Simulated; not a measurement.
# What SnPt (model cell, started as wurtzite) distorts into, part 3 of 3

Wanted: the energy along a soft mode of SnPt (model cell, started as wurtzite) and the structure at the end.

DFT LDA, scalar-relativistic, plane waves, PAW.

So far. Step 5 (Energy along the mode, all amplitudes (two of the runs …): The lowest of the steps tried is at 0.32 Å, 27.5 meV/atom below the parent; the bottom of the well need not coincide with a step. Step 7 (The new phase in its own primitive cell): The largest force component left is 0.88 meV/Å and the pressure is -0.001 GPa, within the tolerances set. The cell now holds 21.86 Å³/atom. The relaxed cell has a, b, c = 5.302, 4.413, 7.473 Å (conventional setting).

The structure was built from a prototype and need not be the compound's stable phase.

## Step 8: Modes of the new phase, k-mesh 6×8×4

A relaxed structure may still be a saddle point, so its zone-centre modes are computed. No field response is asked, since the mesh shows no gap.

Contents of input.yaml:

```yaml
crystal:
  lattice:
    - [5.3018246018, 0.0, 0.0]
    - [0.0, 4.4127119077, 0.0]
    - [0.0, 0.0, 7.4733310709]
  atoms:
    - { symbol: Pt, position: [0.8361887255, 0.25, 0.5391832278] }
    - { symbol: Pt, position: [0.6638112745, 0.75, 0.0391832278] }
    - { symbol: Pt, position: [0.1638112745, 0.75, 0.4608167722] }
    - { symbol: Pt, position: [0.3361887255, 0.25, 0.9608167722] }
    - { symbol: Sn, position: [0.3403050108, 0.25, 0.6078253624] }
    - { symbol: Sn, position: [0.1596949892, 0.75, 0.1078253624] }
    - { symbol: Sn, position: [0.6596949892, 0.75, 0.3921746376] }
    - { symbol: Sn, position: [0.8403050108, 0.25, 0.8921746376] }
kpoints:
  mp_grid: { grid: [6, 8, 4] }
hamiltonian:
  xc: lda
scf:
  occupations: { method: methfessel_paxton, width: 0.15 }
output:
  eigenvalues: true
phonons:
  method: dfpt
```

Command:

```console
dft run input.yaml --threads 4 --pin off --max-ram 7168MiB --backend cpu --events-out ev --progress --plain --runs-dir out
```

Numbers of over 12 decimals in the logs are rounded to 6 here.

Output:

```text
zone centre: on kpoints.mp_grid the ground state, and the responses unless they are solved on pairs of k-points, stand on 70 of the mesh's 192 k-points, reduced under 2 symmetry operations, with k and −k counted as one. Each operation leaves every solved displacement unchanged or reverses it
[...]
Crystal: 8 atoms, lattice volume = 174.842 Å³
Basis set: ecut = 420 eV, 3435 PW (Γ), exchange–correlation on 72×60×100 points (8 copies of the dense FFT grid, shifted against one another)
Bands: 77, of which v1, the nominal top of the filled ones, is band 64 counted from 1 (63 counted from 0)
Symmetry: 8 space group operations
k-points: 70 of 192 (irreducible under 2 space group operations, time reversal used)
[...]
SCF iter   1: F=—  HF=-72500.535155 eV  |F-HF|=—  |Δ(HF+E_count)|=         —  Δρ=7.47e-3  dr2=6.11e-2  ethr=1.77e-3  ⟨swp⟩=5.8  Hψ=19924  notcnv=0  defer=58
[...]
SCF iter  10: F=-72500.514095 eV  HF=-72500.514095 eV  |F-HF|=0.00e0  |Δ(HF+E_count)|=    0.00e0  S|Δr|=    0.00e0  Δρ=2.17e-8  dr2=4.61e-13  ethr=1.00e-12  ⟨swp⟩=12.0  Hψ=27844  notcnv=0
SCF 1 converged in 10 iterations: F = -72500.514095 eV  dr2 = 4.61e-13
[...]
DFPT response loops at Γ: preconditioner auto → Kerker (q_TF=auto, 2.590 Å⁻¹) (partly filled bands, converged f_vac=0.056); β = 1.00, the filter's whole step (`scf.mixing.beta` (0.50) is not read by the response loops under this deck's `scf.mixing.preconditioner`; to damp them name `kerker` or `kerker_dos`, under which they read `scf.mixing.beta`, and type it under 1.00, their step now; both keys bind the ground state too); Broyden in place of MSR1
SCF converged after 10 iterations
[...]
Free energy (F): -72500.514095 eV
[...]
Internal energy: -72500.514996 eV  (E = F + TS)
E sigma→0 (E₀):  -72500.514320 eV
Entropy (-TS):   0.000901 eV (0.113 meV/atom)
Fermi energy:    14.045236 eV
[...]
--- Band table (eV; the first three rows and the last of 70) ---
  k-point 0: bands = [... 60 lower, 12.7364, 12.7559, 13.3987, 13.4901, 14.1852, 15.0819, 15.2185, 16.3783, ... 9 higher]
  k-point 1: bands = [... 60 lower, 12.7848, 13.1133, 13.1173, 13.3176, 14.5876, 14.7991, 14.8495, 15.7249, ... 9 higher]
  k-point 2: bands = [... 60 lower, 13.0699, 13.0699, 13.2135, 13.2135, 13.9271, 13.9271, 15.6560, 15.6560, ... 9 higher]
  k-point 69: bands = [... 60 lower, 12.3903, 12.3903, 12.3903, 12.3903, 14.9583, 14.9583, 14.9583, 14.9583, ... 9 higher]
--- Phonons (Γ-DFPT): 6 representative perturbations + reference, on 70 of 192 k-points (Σ response iterations 21) ---
  k mesh reduced under 2 symmetry operations, with k and −k counted as one. Each operation leaves every solved displacement unchanged or reverses it
  ASR residual: 1.820e-4 → 0.000e0 eV/Å²; symmetrization residual: 1.487e-4 eV/Å²
  ASR residual per site (eV/Å²): 1.40e-4 1.40e-4 1.40e-4 1.40e-4 1.82e-4 1.82e-4 1.82e-4 1.82e-4
  Γ frequencies (cm⁻¹): -5.12 0.00 0.00 0.00 27.13 55.73 59.37 69.46 74.43 89.72 91.60 107.29 145.18 149.84 156.97 157.05 164.78 169.88 173.27 181.08 183.66 185.35 186.49 189.82
  non-analytic LO–TO correction: not included (Born effective charges unavailable; polar crystals: no LO–TO splitting at Γ)
```

It took 6.7 min on 4 threads of Arm Neoverse N1, shared host; peak memory 2.9 GiB.

This step gave:

```
sum-rule residual before enforcement                    : 1.82e-4 eV/Å²
point group                                             : mmm
highest optical mode at the zone centre (no LO-TO term) : 189.8 cm⁻¹
lowest optical zone-centre mode                         : -5.12 cm⁻¹
```

Patterns of degenerate modes are one choice out of their space. Modes at Γ, with each element's share of the kinetic energy (negative means imaginary):

| mode | frequency (cm⁻¹) | symmetry | Pt % | Sn % |
| --- | --- | --- | --- | --- |
| 1 | -5.1 | Au | 59 | 41 |
| 2 | 0.0 | acoustic | 62 | 38 |
| 3 | 0.0 | acoustic | 62 | 38 |
| 4 | 0.0 | acoustic | 62 | 38 |
| 5 | 27.1 | B1u | 67 | 33 |
| 6 | 55.7 | Ag | 68 | 32 |
| 7 | 59.4 | B3g | 62 | 38 |
| 8 | 69.5 | B1g | 64 | 36 |
| 9 | 74.4 | B2g | 81 | 19 |
| 10 | 89.7 | Ag | 63 | 37 |
| 11 | 91.6 | B3u | 74 | 26 |
| 12 | 107.3 | B2g | 84 | 16 |
| 13 | 145.2 | B3u | 34 | 66 |
| 14 | 149.8 | B1u | 36 | 64 |
| 15 | 157.0 | Au | 41 | 59 |
| 16 | 157.1 | B2g | 7 | 93 |
| 17 | 164.8 | B2u | 38 | 62 |
| 18 | 169.9 | Ag | 33 | 67 |
| 19 | 173.3 | Ag | 37 | 63 |
| 20 | 181.1 | B3u | 30 | 70 |
| 21 | 183.7 | B2g | 29 | 71 |
| 22 | 185.3 | B1g | 36 | 64 |
| 23 | 186.5 | B3g | 38 | 62 |
| 24 | 189.8 | B1u | 35 | 65 |

Displacements in mode 5 (27.1 cm⁻¹), the largest set to 1:
```
Pt1 -1.00  0.00  0.02
Pt2  1.00  0.00  0.02
Pt3 -1.00  0.00  0.02
Pt4  1.00  0.00  0.02
Sn5 -0.90  0.00 -0.03
Sn6  0.90  0.00 -0.03
Sn7 -0.90  0.00 -0.03
Sn8  0.90  0.00 -0.03
```

Displacements in mode 7 (59.4 cm⁻¹), the largest set to 1:
```
Pt1  0.00 -0.99  0.00
Pt2  0.00 -0.99  0.00
Pt3  0.00  0.99  0.00
Pt4  0.00  0.99  0.00
Sn5  0.00  1.00  0.00
Sn6  0.00  1.00  0.00
Sn7  0.00 -1.00  0.00
Sn8  0.00 -1.00  0.00
```

Before it was imposed, the acoustic sum rule was missed by 1.8e-4 eV/Å². Small misses are needed for a sound result but don't prove that mesh and cutoff are converged. The lowest optical mode is slightly imaginary, 5.1i cm⁻¹, too near zero to call.

## Step 9: The phases reached

The phases reached along the modes that were followed are set side by side.

Energies are those of the first relaxation, on the mesh of the frozen mode; space group, volume and gap are those of the last relaxation. Phases, by row:

| mode frozen in | space group | energy from parent (meV/atom) | volume (Å³/atom) | gap on mesh (eV) | lowest zone-centre optical mode (cm⁻¹) | largest shift (Å) |
| --- | --- | --- | --- | --- | --- | --- |
| parent | P6_3/mmc | 0 | 23.59 | 0 | – | – |
| q = (0, 0, 0), 74i cm⁻¹ | P-3m1 | -100.3 | 21.92 | 0 | 38.6 | 0.384 |
| q = (0, -0.5, 0), 53i cm⁻¹ | Pnma | -105.9 | 21.86 | 0 | -5.1 | 0.563 |

## Step 10: Summary of results

```
unstable mode of the parent                                                      : q = (0, -0.5, 0), 53i cm⁻¹
depth at the lowest point sampled                                                : 27.5 meV/atom
largest atomic shift at that point                                               : 0.32 Å
space group reached (within 0.01 Å)                                              : Pnma
energy gained over the parent (first relaxation, on the mesh of the frozen mode) : 106 meV/atom
volume per atom, phase reached                                                   : 21.9 Å³
lowest optical zone-centre mode, phase reached                                   : -5.1 cm⁻¹
highest optical mode at the zone centre (no LO-TO term), phase reached           : 190 cm⁻¹
```

What this shows: Along this mode the structure falls into Pnma, 106 meV/atom below the parent. At the parent's cell the well is 27.49 meV/atom deep on the steps tried, with its lowest point at a shift of 0.32 Å. Relaxing atoms and cell changes the gain by +78.37 meV/atom against the lowest step (energies at zero smearing). Most of the total comes from this relaxation. The lowest mode at the zone centre of the new cell, 5.1i cm⁻¹, is too near zero to call. Of the 2 patterns followed to their end from this parent, this one reaches the lowest energy. Each path keeps the symmetry of its pattern, so a lower phase may lie along a pattern not tried. The relaxed cell left the space group of the starting entry, even within 0.1 Å, so it may not be the phase that the entry, or a measurement on it, describes. With no gap, or one that is small against the smearing, the frequencies hang on the k mesh and the smearing, most of all near Kohn anomalies. An optical mode within 15 cm⁻¹ of zero is at the mercy of small errors in the force constants, and even its sign is uncertain. Spin-orbit coupling is left out, which can matter for the heavy elements here. A phonon run warned that its eigensolver left some bands unconverged in a pass. The starting cell was built on a prototype and not taken from a measurement, so the phase need not exist.

[Logs are printed without paths, hosts, clocks, repeated set-up lines and the standing remarks that a program may print on its own settings, such as how far it seeks lower states.]

[Hosts, paths, dates, database ids (printed as entryN), source tags and the programs' standing remarks are cut or masked in the printed files.]
